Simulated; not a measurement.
# Phonon-limited resistivity of AlCd in the L11 ordering, part 2 of 3

How good a conductor is AlCd in the L11 ordering when only phonons scatter, and how much computing does the answer need?

DFT PBEsol, scalar-relativistic, plane waves, PAW.

So far. Step 2 (Relaxing cell and atoms): The largest force is now zero by symmetry and the largest stress component 0.040 GPa. Step 3 (Relaxing tightly for phonons): The largest force is now zero by symmetry and the largest stress component 0.0019 GPa, small enough for phonons. The relaxed cell has a = 2.916, c = 15.499 Å (conventional setting).

The structure was built from a prototype and need not be the compound's stable phase.

**4. Lattice stability: q 2×2×2, k 6×6×6**

Couplings are defined for a stable lattice alone, so phonons come first.

The input, input.yaml:

```yaml
crystal:
  lattice:
    - [4.3574053583, 2.2954830713, 2.2954830713]
    - [2.2954830713, 4.3574053583, 2.2954830713]
    - [2.2954830713, 2.2954830713, 4.3574053583]
  atoms:
    - { symbol: Al, position: [0.0, 0.0, 0.0] }
    - { symbol: Cd, position: [0.5, 0.5, 0.5] }
kpoints:
  mp_grid: { grid: [6, 6, 6] }
hamiltonian:
  xc: pbesol
scf:
  occupations: { method: methfessel_paxton, width: 0.2 }
output:
  eigenvalues: true
phonons:
  method: dfpt
  qmesh: [2, 2, 2]
  temperatures: { t_max: 1000, t_step: 50 }
  qpath:
    path:
      - [[0.0, 0.0, 0.0], [0.5, 0.5, 0.5], [0.81563488, 0.18436512, 0.5]]
      - [[0.5, -0.18436512, 0.18436512], [0.5, 0.0, 0.0], [0.0, 0.0, 0.0], [0.34218256, -0.34218256, 0.0]]
      - [[0.65781744, 0.0, 0.34218256], [0.5, 0.0, 0.5], [0.0, 0.0, 0.0]]
    npoints: 10
```

Command:

```sh
dft run input.yaml --threads 4 --pin off --max-ram 8192MiB --backend cpu --events-out ev --progress --plain --runs-dir out
```

Numbers of over 12 decimals in the logs are rounded to 6 here.

Output:

```text
[...]
Crystal: 2 atoms, lattice volume = 38.044 Å³
Basis set: ecut = 420 eV, 743 PW (Γ), exchange–correlation on 80×80×80 points (8 copies of the dense FFT grid, shifted against one another)
Bands: 16, of which v1, the nominal top of the filled ones, is band 12 counted from 1 (11 counted from 0)
Symmetry: 12 space group operations
k-points: 32 of 216
[...]
SCF iter   1: F=—  HF=-8708.424142 eV  |F-HF|=—  |Δ(HF+E_count)|=         —  Δρ=4.96e-3  dr2=1.24e-2  ethr=1.77e-3  ⟨swp⟩=4.8  Hψ=2294  notcnv=0
[...]
SCF iter   8: F=-8708.420953 eV  HF=-8708.420953 eV  |F-HF|=1.82e-12  |Δ(HF+E_count)|=  3.64e-12  S|Δr|=    0.00e0  Δρ=2.21e-8  dr2=5.88e-14  ethr=1.00e-12  ⟨swp⟩=5.4  Hψ=1832  notcnv=0
SCF 1 converged in 8 iterations: F = -8708.420953 eV  dr2 = 5.88e-14
[...]
phonons: the bands overlap, so this run is a metal and interpolates without the dipole-dipole term. If the crystal is really an insulator or semiconductor, its LO-TO splitting is missing
NSCF: frozen V_eff on 32 k-points
[...]
DFPT response loops at q = (0, 0, 0) (fractional): preconditioner auto → Kerker (q_TF=auto, 2.509 Å⁻¹) (partly filled bands, converged f_vac=0.000); β = 1.00, the filter's whole step (`scf.mixing.beta` (0.50) is not read by the response loops under this deck's `scf.mixing.preconditioner`; to damp them name `kerker` or `kerker_dos`, under which they read `scf.mixing.beta`, and type it under 1.00, their step now; both keys bind the ground state too); Broyden in place of MSR1
[...]
SCF converged after 8 iterations
Stability not checked: this state was not tested for a lower state beside it, because cold or Methfessel-Paxton smearing, or corrected tetrahedra, fill the levels in a way that the test cannot read (fill_not_monotonic; see scf.lower_state_search)
Free energy (F): -8708.420953 eV
[...]
Internal energy: -8708.423771 eV  (E = F + TS)
E sigma→0 (E₀):  -8708.421657 eV
Entropy (-TS):   0.002818 eV (1.409 meV/atom)
Fermi energy:    11.666023 eV
Step filling:    the computed levels leave a gap of 0.2395 eV = 1.2 smearing widths at the electron count; against every level under it full and every level over it empty, smearing changes F+E_penalty+E_count by +1.729 meV and its σ→0 estimate by +1.024 meV
[...]
--- Band table (eV; the first three rows and the last of 32) ---
  k-point 0: bands = [... 8 lower, 3.0562, 3.0562, 7.8370, 8.0985, 23.4528, 23.5366, 23.5366, 24.0582]
  k-point 1: bands = [... 8 lower, 2.7426, 3.0066, 8.0241, 9.3385, 18.3279, 21.2828, 21.9791, 22.2833]
  k-point 2: bands = [... 8 lower, 3.1688, 4.7270, 9.3990, 11.7812, 13.1841, 16.6710, 19.7927, 20.4939]
  k-point 31: bands = [... 8 lower, 3.0577, 3.0577, 3.6506, 14.5834, 15.6936, 23.7177, 23.7177, 23.8547]
--- Phonons (Γ-DFPT): 2 representative perturbations + reference (Σ response iterations 7) ---
  ASR residual: 8.467e-6 → 0.000e0 eV/Å²; symmetrization residual: 1.243e-6 eV/Å²
  ASR residual per site (eV/Å²): 2.37e-6 8.47e-6
  Γ frequencies (cm⁻¹): 0.00 0.00 0.00 69.18 69.18 178.46
--- Phonons (arbitrary-q DFPT): 4 irreducible q on the 2×2×2 mesh ---
  q = [0.0000, 0.0000, 0.0000] (star 1, of the zone-centre solve; hermiticity 2.25e-6, symmetrization 1.10e-11): -0.00 -0.00 0.00 69.18 69.18 178.46
  q = [0.0000, 0.0000, -0.5000] (star 3, 4 solved perturbations in 360 linear systems a pass and spin channel, the states on 112 of 216 k-point pairs; hermiticity 1.51e-7, symmetrization 1.89e-13): 56.53 82.26 135.63 165.14 178.25 223.53
[...]
q = [-0.5000, -0.5000, -0.5000] (star 1, 2 solved perturbations on 68 of 216 k-point pairs; hermiticity 1.51e-12, symmetrization 2.46e-12): 38.48 38.48 62.09 62.09 87.51 153.96
  sum rule: each row above includes the acoustic sum rule's correction from the zone centre's row sums; it moved no ω² by more than (0.25 cm⁻¹)²
  mesh force constants: q→R imaginary residual 1.39e-17; ASR residual 8.467e-6 → 0.000e0 eV/Å²; symmetrization residual 1.801e-15 eV/Å²
  interpolated dispersion: 73 rows × 6 modes
  density of states and harmonic sums: on the 26×26×26 q-mesh, interpolated from the force constants of a 2×2×2 supercell (no non-analytic term)
  largest difference from the sums on the solved wave vectors: F 1.69e-1 eV, S 2.33e-4 and C_V 6.42e-5 eV/K
  zero-point energy: 0.046540 eV/cell   skipped modes (ω ≤ 0): 13, of them read as no rigid motion or as one in doubt: 10 (4.950e-3 modes/cell left out, lowest -12.59 cm⁻¹)   left out of the sums: 8.53e-4 of the cell's modes: C_V's classical limit lies that fraction below 3 k_B per atom; for a crystal, a wire or a layer, F and S can be off by more, and a phonons.interpolated_qmesh denser along its periods is the remedy for the sampling
```

Run time: 25 s. Hardware: 4 threads of Arm Neoverse V2, shared host; peak memory 0.66 GiB.

This step gave:

| Property | Result |
| --- | --- |
| share of imaginary modes in the plain interpolation between solved wavevectors | 9.00e-4 |
| highest frequency, solved or plainly interpolated | 233.1 cm⁻¹ |

Solved on the 2×2×2 mesh alone; all other wavevectors are interpolated. Phonon branches along the path, in cm⁻¹:

```csv
point,branch 1,branch 2,branch 3,branch 4,branch 5,branch 6
Γ,0,0,0,69,69,178
halfway,25,25,57,66,66,168
T,38,38,62,62,88,154
halfway,55,76,110,124,175,177
H2,27,131,132,188,192,206
jump to H0,27,131,132,188,192,206
halfway,45,105,156,167,182,215
L,56,82,136,165,178,224
halfway,42,61,106,118,164,178
Γ,0,0,0,69,69,178
halfway,35,77,126,129,178,180
S0,28,130,135,188,194,204
jump to S2,28,130,135,188,194,204
halfway,11,103,141,160,193,226
F,-13,82,140,143,196,233
halfway,36,60,108,115,166,181
Γ,0,0,0,69,69,178
```

The phonon branches as a text plot (rows in cm⁻¹; labels by their first letter):

```
    228 |                    *                      *****
    218 |            *    *** **                   *     *
    208 |           * ** *                    *****       *
    197 |          *    *       *            *      *****  *
    187 |           ******       *            ******     **
    177 |**       **  *   ******************** *   *       ******
    167 |  *    **   *    * ***   *                         *
    156 |   **** *  *     **   *           *  *     *
    146 |                *  *   *  *         *****   ****    *
    136 |          * ****    **  *                ***  ****
    126 |       * *** * *      **         * *   ***       **
    115 |            *   *       ** *      *   *   *       ** *
    105 |      * **       *       *      * *  *     *       *
     95 |     * **  *      *       * *    *  *       *       * *
     85 |   **     *        ***     *    **           ***     *
     74 |      ** *            **   *** *   *            **   ***
     64 |******* *               **    * * *               **
     54 |  *    * *         *****  * *    *                  * *
     44 |     **   *      **     ** *                         *
     33 | * **      **  **         * *  ** *******         **** *
     23 |  *          **            ***   *       **     **    *
     13 |**                           * **          *           *
      3 |*                             *
     -7 |                                            ****
         Γ   T        H|H    L         Γ         S|S   F        Γ
```

Lowest modes at the softest wavevector of the mesh. Modes at q = (0.500, 0.500, 0.000), with each element's share of the kinetic energy (negative means imaginary):

```
mode  frequency (cm⁻¹)  Al %  Cd %
   1             -12.6     3    97
   2              82.1     2    98
   3             140.3    98     2
   4             143.4    37    63
   5             195.6    63    37
   6             233.1    98     2
```

Displacements in mode 1 (-12.6 cm⁻¹), the largest set to 1, in the home cell:
```
Al1  0.04  0.04  0.65
Cd2 -1.00 -1.00 -0.99
```

Displacements in mode 4 (143.4 cm⁻¹), the largest set to 1, in the home cell:
```
Al1  1.00  1.00  0.69
Cd2  0.45  0.45 -0.79
```

Among the solved wavevectors the lowest mode, translations apart, is -12.6 cm⁻¹, imaginary.

**5. Phonons: q 3×3×3, k 9×9×9**

An imaginary mode on so few k-points may come from the sampling, so the phonons are repeated with another q and k mesh.

Edit input.yaml of step 4 so:

```diff
@@ -9,3 +9,3 @@
 kpoints:
-  mp_grid: { grid: [6, 6, 6] }
+  mp_grid: { grid: [9, 9, 9] }
 hamiltonian:
@@ -18,3 +18,3 @@
   method: dfpt
-  qmesh: [2, 2, 2]
+  qmesh: [3, 3, 3]
   temperatures: { t_max: 1000, t_step: 50 }
```

Output:

```text
[...]
Crystal: 2 atoms, lattice volume = 38.044 Å³
Basis set: ecut = 420 eV, 743 PW (Γ), exchange–correlation on 80×80×80 points (8 copies of the dense FFT grid, shifted against one another)
Bands: 16, of which v1, the nominal top of the filled ones, is band 12 counted from 1 (11 counted from 0)
Symmetry: 12 space group operations
k-points: 85 of 729
[...]
SCF iter   1: F=—  HF=-8708.432146 eV  |F-HF|=—  |Δ(HF+E_count)|=         —  Δρ=4.64e-3  dr2=7.21e-3  ethr=1.77e-3  ⟨swp⟩=4.7  Hψ=6034  notcnv=0
[...]
SCF iter   8: F=-8708.429983 eV  HF=-8708.429983 eV  |F-HF|=0.00e0  |Δ(HF+E_count)|=    0.00e0  S|Δr|=    0.00e0  Δρ=3.66e-8  dr2=3.80e-13  ethr=1.00e-12  ⟨swp⟩=5.7  Hψ=4992  notcnv=0
SCF 1 converged in 8 iterations: F = -8708.429983 eV  dr2 = 3.80e-13
[...]
SCF converged after 8 iterations
[...]
Free energy (F): -8708.429983 eV
[...]
Internal energy: -8708.428589 eV  (E = F + TS)
E sigma→0 (E₀):  -8708.429635 eV
Entropy (-TS):   -0.001395 eV (-0.697 meV/atom)
Fermi energy:    11.797584 eV
[...]
--- Band table (eV; the first three rows and the last of 85) ---
  k-point 0: bands = [... 8 lower, 3.1341, 3.1341, 7.8314, 8.0984, 23.4578, 23.4749, 23.4749, 24.0353]
  k-point 1: bands = [... 8 lower, 2.9730, 3.1108, 7.8470, 8.7288, 20.1993, 21.9487, 22.8681, 23.5882]
  k-point 2: bands = [... 8 lower, 3.0523, 3.1079, 8.3341, 10.0883, 16.4027, 20.1691, 20.5993, 21.5951]
  k-point 84: bands = [... 8 lower, 3.1125, 3.5597, 3.9607, 14.8724, 15.9523, 20.1895, 21.7566, 23.3838]
[...]
ASR residual: 7.131e-6 → 0.000e0 eV/Å²; symmetrization residual: 3.831e-6 eV/Å²
  ASR residual per site (eV/Å²): 5.75e-6 7.13e-6
  Γ frequencies (cm⁻¹): 0.00 0.00 0.00 70.54 70.54 193.34
--- Phonons (arbitrary-q DFPT): 6 irreducible q on the 3×3×3 mesh ---
[...]
interpolated dispersion: 73 rows × 6 modes
[...]
zero-point energy: 0.048105 eV/cell   skipped modes (ω ≤ 0): 3   left out of the sums: 2.54e-5 of the cell's modes: C_V's classical limit lies that fraction below 3 k_B per atom; for a crystal, a wire or a layer, F and S can be off by more, and a phonons.interpolated_qmesh denser along its periods is the remedy for the sampling
```

The job ended after 3.7 min (4 threads; peak memory 1.3 GiB).

This step gave:

```yaml
zero_point_energy: 0.04810 eV/cell
share_of_imaginary_modes_in_the_plain_interpolation_between_solved_wavevectors: 0
highest_frequency_solved_or_plainly_interpolated: 264.7 cm⁻¹
debye_temperature_second_moment: 268 K
```

Solved on the 3×3×3 mesh alone; all other wavevectors are interpolated. The phonon branches at the labelled points (cm⁻¹):

```csv
point,branch 1,branch 2,branch 3,branch 4,branch 5,branch 6
Γ,0,0,0,70,70,193
halfway,28,28,58,65,65,182
T,36,36,61,61,84,170
halfway,47,73,107,121,180,196
H2,36,127,130,174,212,234
jump to H0,36,127,130,174,212,234
halfway,48,104,155,164,181,250
L,56,81,136,163,165,265
halfway,45,58,102,119,180,193
Γ,0,0,0,70,70,193
halfway,47,76,129,129,180,205
S0,37,126,133,173,217,231
jump to S2,37,126,133,173,217,231
halfway,28,101,135,168,187,253
F,25,80,138,139,193,259
halfway,40,59,108,116,177,193
Γ,0,0,0,70,70,193
```

The phonon branches as a text plot (rows in cm⁻¹; labels by their first letter):

```
    259 |                  ****                      ****
    248 |                 *    *                   **    *
    237 |           **** *      *             **  *       *
    226 |               *                    *  **
    215 |          *   *         *              **         *
    204 |                *                  *     *
    193 |**       *   *           * *******    *   * *****  * ***
    182 |  *     ******   *       **       ****    **     ****
    171 |   ******     *** *  ****             **** *
    160 |           *     ******   *          *              *
    149 |                *  *   *         *  ***     *
    138 |       *  *    *    **  *  *        *  **  *******
    127 |           *****      **           *     **      **  *
    116 |      *  **  *  *       **      * *   *** *       **
    105 |        **  *    *       ** *     *  *     *       ** *
     94 |     *  *  *      *       *      *  *       *       *
     83 |   **  *  *        ****    * * **            ***     ***
     72 |**    *  *             *    ****   *            ***    *
     61 |  *******           **  **  *   * *                *  *
     50 |       ***       ***  *****      * ****             *
     39 | * ****   **  ***         **   * **    ***       *****
     28 |  *         **             ***  *         *******    ***
     17 |**                          ** *                       *
      6 |*                            **
         Γ   T        H|H    L         Γ         S|S   F        Γ
```

Lowest modes at the softest wavevector of the mesh. The modes at q = (-0.333, -0.333, -0.333) (shares of kinetic energy by element, %):

```
mode  frequency (cm⁻¹)  Al %  Cd %
   1              33.3     4    96
   2              33.3     4    96
   3              62.8    96     4
   4              62.8    96     4
   5              71.5     7    93
   6             176.3    93     7
```

Displacements in mode 2 (33.3 cm⁻¹), the largest set to 1, in the home cell (x, y, z of the real part, then of the imaginary part):
```
Al1  0.43 -0.27 -0.16  0.00 -0.01  0.01
Cd2 -1.00  0.62  0.38  0.00  0.02 -0.03
```

Displacements in mode 6 (176.3 cm⁻¹), the largest set to 1, in the home cell:
```
Al1 1.00 1.00 1.00
Cd2 0.14 0.14 0.14
```

Among the solved wavevectors the lowest mode, translations apart, is 33.3 cm⁻¹, so these are real on this k mesh. This mesh lacks the wavevector at which the coarser one was unstable.

(Continued in part 3 of 3.)

[Logs are printed without paths, hosts, clocks, repeated set-up lines and the standing remarks that a program may print on its own settings, such as how far it seeks lower states.]

[Hosts, paths, dates, database ids (printed as entryN), source tags and the programs' standing remarks are cut or masked in the printed files.]
